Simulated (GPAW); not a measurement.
# SnO (honeycomb monolayer): sheet polarisability

What do local fields do to the response of SnO (honeycomb monolayer)?

Main program and level: GPAW 26.7.0; LDA and many-body steps on it, plane waves.

Report form: the programs' logs are mostly left out.

## (1) Set-up

The cell holds 2 atoms: 1 Sn and 1 O. Cell: a = 3.227 Å, b = 3.227 Å, c = 11.400 Å, α = 90.0°, β = 90.0°, γ = 120.0°. Vacuum lies along c.

Coordinates:

```xyz
2
Lattice="3.2274 0.0000 0.0000 -1.6137 2.7950 0.0000 0.0000 0.0000 11.4000" Properties=species:S:1:pos:R:3
Sn    0.0000    1.8634    5.1891
O     1.6137    0.9317    6.2111
```

The structure was relaxed with LDA. The runs that relaxed it are not among those shown.

## (2) Empty states on the mesh, 24×24×1 mesh, 136 bands

This step: GPAW 26.7.0; DFT, LDA, plane waves, PAW.

The sums over transitions need many empty states on a uniform mesh; this step solves for them.

Input file run.py:

```python
import json
import numpy as np
from gpaw.mpi import world
from gpaw import GPAW

calc = GPAW('gs.gpw').fixed_density(kpts={'size': (24, 24, 1), 'gamma': True},
    nbands=158,
    convergence={'bands': 136},
    txt='nscf.txt')
calc.write('full.gpw', mode='all')
res = {}
kpts = calc.get_ibz_k_points()
res['kpts'] = kpts
res['eigenvalues'] = [calc.get_eigenvalues(kpt=k) for k in range(len(kpts))]
res['n_electrons'] = calc.get_number_of_electrons()

if world.rank == 0:
    with open('result.json', 'w') as f:
        json.dump(res, f, default=lambda x: x.tolist())
```

The run is started by

```console
> mpirun -n 4 gpaw python run.py
```

Elapsed: 4.2 min, on 4 MPI ranks of Arm Neoverse V1, shared host; peak memory 1.4 GiB.

This step gave:

```
gap                                                           : 1.476 eV
k of the valence top                                          : 0.3333, 0.3333, 0
k of the conduction bottom                                    : 0.5, 0.5, 0
least direct gap                                              : 2.043 eV
k points computed                                             : 61
lowest point of the top converged band, above the valence top : 64.4703 eV
```

On this mesh the gap is 1.476 eV.

## (3) RPA response

The response function is computed on a frequency grid, with local fields up to the given cutoff.

This step: linear response, RPA, on LDA, plane waves, PAW.

Input file run.py:

```python
import json
import numpy as np
from gpaw.mpi import world
from gpaw.response.df import DielectricFunction

df = DielectricFunction('full.gpw',
    ecut=50,
    nbands=136,
    eta=0.2,
    frequencies={'type': 'nonlinear', 'domega0': 0.05, 'omega2': 10.0},
    intraband=False,
    truncation='2D',
    txt='df.txt')
res = {'optical': {}, 'eels': []}
for d in 'x':
    y0, y = df.get_polarizability(direction=d, xc='RPA', filename=None)
    res['optical'][d] = [y0.real, y0.imag, y.real, y.imag]
res['w'] = df.get_frequencies()
for q_c in [[0.0416666667, 0, 0], [0.25, 0, 0], [0.5, 0, 0], [0.75, 0, 0], [1.25, 0, 0]]:
    res['eels'].append(df.get_eels_spectrum(q_c=q_c, xc='RPA', filename=None))

if world.rank == 0:
    with open('result.json', 'w') as f:
        json.dump(res, f, default=lambda x: x.tolist())
```

The run is started by

```console
> mpirun -n 4 gpaw python run.py
```

The job ended after 3.2 min (4 MPI ranks; peak memory 1.7 GiB; 13 min of CPU time).

This step gave:

* static polarisability of the sheet (Å): 2.632
* the same without local fields: 2.992

The static value is 2.63.

The Im polarisability of the sheet has structure finer than the step of the table below, so its rows give means over 1 eV, whole bins alone (the curve runs from 0 to 39.8 eV). Peaks (eV: height): xx, no local fields 2.4: 6.37, 5.8: 2.55; xx, local fields 2.4: 5.14, 5.8: 2.32.

RPA, broadening 0.2 eV. The Im polarisability of the sheet by photon energy; means over each step:

```tsv
photon energy (eV)	xx, no local fields (Å)	xx, local fields (Å)
1	0.239	0.186
2	3.24	2.45
3	2.85	2.78
4	1.18	1.14
5	1.74	1.63
6	2.33	2.16
7	1.60	1.54
8	0.929	0.851
9	1.19	1.07
10	0.912	0.885
11	0.663	0.635
12	0.553	0.554
13	0.313	0.312
14	0.310	0.292
15	0.270	0.264
16	0.197	0.191
17	0.197	0.187
18	0.161	0.160
19	0.125	0.122
20	0.118	0.111
21	0.114	0.108
22	0.117	0.110
23	0.141	0.128
24	0.120	0.110
25	0.111	0.0984
26	0.127	0.114
27	0.116	0.107
28	0.113	0.103
29	0.114	0.108
30	0.0858	0.0833
31	0.0664	0.0648
32	0.0658	0.0671
33	0.0678	0.0692
34	0.0670	0.0666
35	0.0561	0.0567
36	0.0510	0.0539
37	0.0466	0.0488
38	0.0491	0.0482
39	0.0518	0.0501
```

## (4) RPA response, local-field cutoff (24×24×1 mesh, 136 bands, screening to 15 eV, broadening 0.2 eV)

run.py: that of step 3 with these lines changed.

```diff
@@ -6,3 +6,3 @@
 df = DielectricFunction('full.gpw',
-    ecut=50,
+    ecut=15,
     nbands=136,
@@ -18,3 +18,3 @@
 res['w'] = df.get_frequencies()
-for q_c in [[0.0416666667, 0, 0], [0.25, 0, 0], [0.5, 0, 0], [0.75, 0, 0], [1.25, 0, 0]]:
+for q_c in [[0.5, 0, 0]]:
     res['eels'].append(df.get_eels_spectrum(q_c=q_c, xc='RPA', filename=None))
```

The run is started by

```console
> mpirun -n 4 gpaw python run.py
```

Run time: 42 s. Hardware: 4 MPI ranks; peak memory 1.3 GiB.

Numbers from this step:

| Property | Result |
| --- | --- |
| static polarisability of the sheet (Å) | 2.992 |
| the same without local fields | 2.992 |

The static value is 2.99.

The Im polarisability of the sheet has structure finer than the step of the table below, so its rows give means over 2 eV, whole bins alone (the curve runs from 0 to 39.8 eV). Peaks (eV: height): xx, no local fields 2.4: 6.37, 5.8: 2.55; xx, local fields 2.4: 6.37, 5.8: 2.55.

RPA, broadening 0.2 eV. Table of Im polarisability of the sheet by photon energy; means over each step:

```tsv
photon energy (eV)	xx, no local fields (Å)	xx, local fields (Å)
2	2.70	2.70
4	1.39	1.39
6	2.14	2.14
8	1.08	1.08
10	0.939	0.939
12	0.522	0.522
14	0.306	0.306
16	0.207	0.207
18	0.161	0.161
20	0.118	0.118
22	0.121	0.121
24	0.122	0.122
26	0.123	0.123
28	0.114	0.114
30	0.0868	0.0868
32	0.0657	0.0657
34	0.0654	0.0654
36	0.0509	0.0509
38	0.0492	0.0492
```

## (5) RPA response, fewer bands (24×24×1 mesh, 12 bands, screening to 50 eV, broadening 0.2 eV)

run.py: that of step 4 with these lines changed.

```diff
@@ -6,4 +6,4 @@
 df = DielectricFunction('full.gpw',
-    ecut=15,
-    nbands=136,
+    ecut=50,
+    nbands=12,
     eta=0.2,
@@ -18,3 +18,3 @@
 res['w'] = df.get_frequencies()
-for q_c in [[0.5, 0, 0]]:
+for q_c in []:
     res['eels'].append(df.get_eels_spectrum(q_c=q_c, xc='RPA', filename=None))
```

The run is started by

```console
> mpirun -n 4 gpaw python run.py
```

Wall time 5.2 s (4 MPI ranks); peak memory 1.3 GiB.

Numbers from this step:

```
static polarisability of the sheet (Å) : 2.400
the same without local fields          : 2.705
```

## (6) RPA response, scissors (24×24×1 mesh, 136 bands, screening to 50 eV, broadening 0.2 eV)

run.py: that of step 5 with these lines changed.

```diff
@@ -7,3 +7,3 @@
     ecut=50,
-    nbands=12,
+    nbands=136,
     eta=0.2,
@@ -12,2 +12,3 @@
     truncation='2D',
+    eshift=1.5,
     txt='df.txt')
```

The run is started by

```console
> mpirun -n 4 gpaw python run.py
```

It took 22 s on 4 MPI ranks; peak memory 1.6 GiB; 87 s of CPU time.

This step gave:

* static polarisability of the sheet (Å): 1.890
* the same without local fields: 2.094

The static value is 1.89.

The Im polarisability of the sheet has structure finer than the step of the table below, so its rows give means over 1 eV, whole bins alone (the curve runs from 0 to 39.8 eV). Peaks (eV: height): xx, no local fields 3.8: 6.16, 7.2: 2.55; xx, local fields 4.0: 5.24, 7.4: 2.31.

RPA, broadening 0.2 eV. Im polarisability of the sheet against photon energy; means over each step:

```tsv
photon energy (eV)	xx, no local fields (Å)	xx, local fields (Å)
1	0.0411	0.0346
2	0.132	0.108
3	0.937	0.691
4	4.48	3.87
5	1.47	1.50
6	1.36	1.32
7	2.24	2.05
8	2.03	1.95
9	1.16	1.11
10	1.02	0.905
11	1.14	1.08
12	0.736	0.720
13	0.645	0.627
14	0.402	0.416
15	0.303	0.293
16	0.310	0.298
17	0.218	0.218
18	0.199	0.190
19	0.181	0.179
20	0.141	0.141
21	0.121	0.116
22	0.117	0.110
23	0.110	0.105
24	0.132	0.123
25	0.137	0.125
26	0.107	0.0986
27	0.123	0.110
28	0.123	0.113
29	0.110	0.102
30	0.118	0.110
31	0.102	0.101
32	0.0716	0.0690
33	0.0659	0.0662
34	0.0658	0.0688
35	0.0704	0.0706
36	0.0605	0.0610
37	0.0537	0.0561
38	0.0483	0.0515
39	0.0473	0.0486
```

## (7) RPA response, no empty band (24×24×1 mesh, 10 bands, screening to 30 eV, broadening 0.2 eV)

run.py: that of step 6 with these lines changed.

```diff
@@ -6,4 +6,4 @@
 df = DielectricFunction('full.gpw',
-    ecut=50,
-    nbands=136,
+    ecut=30,
+    nbands=10,
     eta=0.2,
@@ -12,3 +12,2 @@
     truncation='2D',
-    eshift=1.5,
     txt='df.txt')
```

The run is started by

```console
> mpirun -n 4 gpaw python run.py
```

It took 4.7 s on 4 MPI ranks; peak memory 1.1 GiB; 18 s of CPU time.

Numbers from this step:

| Item | Value |
| --- | --- |
| static polarisability of the sheet (Å) | 0 |
| the same without local fields | 0 |

The run ended normally, though the input holds a fault or crude settings.

The fault put into this input: no empty band.

## (8) The runs together

Times are wall times on 4 MPI ranks of Arm Neoverse V1, shared host, good to a factor of about two.

The polarisability of a sheet is α = (ε − 1) L / 4π, with L the height of the cell, and does not depend on L.

```tsv
run	static polarisability (Å)	without local fields	time
RPA response	2.63	2.99	3.2 min
RPA response, local-field cutoff (24×24×1 mesh, 136 bands, screening to 15 eV, broadening 0.2 eV)	2.99	2.99	42 s
RPA response, fewer bands (24×24×1 mesh, 12 bands, screening to 50 eV, broadening 0.2 eV)	2.40	2.70	5.2 s
RPA response, scissors (24×24×1 mesh, 136 bands, screening to 50 eV, broadening 0.2 eV)	1.89	2.09	22 s
```

## (9) Summary of results

```yaml
rpa_response: static polarisability (Å) 2.63
rpa_response_local_field_cutoff_24x24x1_mesh_136_bands_screening_to_15_ev_broadening_0p2_ev: static polarisability (Å) 2.99
rpa_response_fewer_bands_24x24x1_mesh_12_bands_screening_to_50_ev_broadening_0p2_ev: static polarisability (Å) 2.40
rpa_response_scissors_24x24x1_mesh_136_bands_screening_to_50_ev_broadening_0p2_ev: static polarisability (Å) 1.89
```

In the optical limit the electronic static polarisability (Å) is 2.63, against 2.99 without local fields. RPA response, local-field cutoff (24×24×1 mesh, 136 bands, screening to 15 eV, broadening 0.2 eV): static polarisability (Å) = 2.99. RPA response, fewer bands (24×24×1 mesh, 12 bands, screening to 50 eV, broadening 0.2 eV): static polarisability (Å) = 2.40. RPA response, scissors (24×24×1 mesh, 136 bands, screening to 50 eV, broadening 0.2 eV): static polarisability (Å) = 1.89. ε(0) converges slowly with a Γ-centred mesh, and this one is not shown settled. Unless a shift is named, the levels are those of the density functional, and only a kernel with a long-range part can bind an exciton.

[Paths, hosts, dates, memory and timing lines, banners, echoed tables and standing remarks are left out of the program output.]

[Logs are printed without paths, hosts, clocks, repeated set-up lines and the standing remarks that a program may print on its own settings, such as how far it seeks lower states.]

[Runs of the session that timed out or met a known fault of the program may be left out.]

[Hosts, paths, dates, database ids (printed as entryN), source tags and the programs' standing remarks are cut or masked in the printed files.]
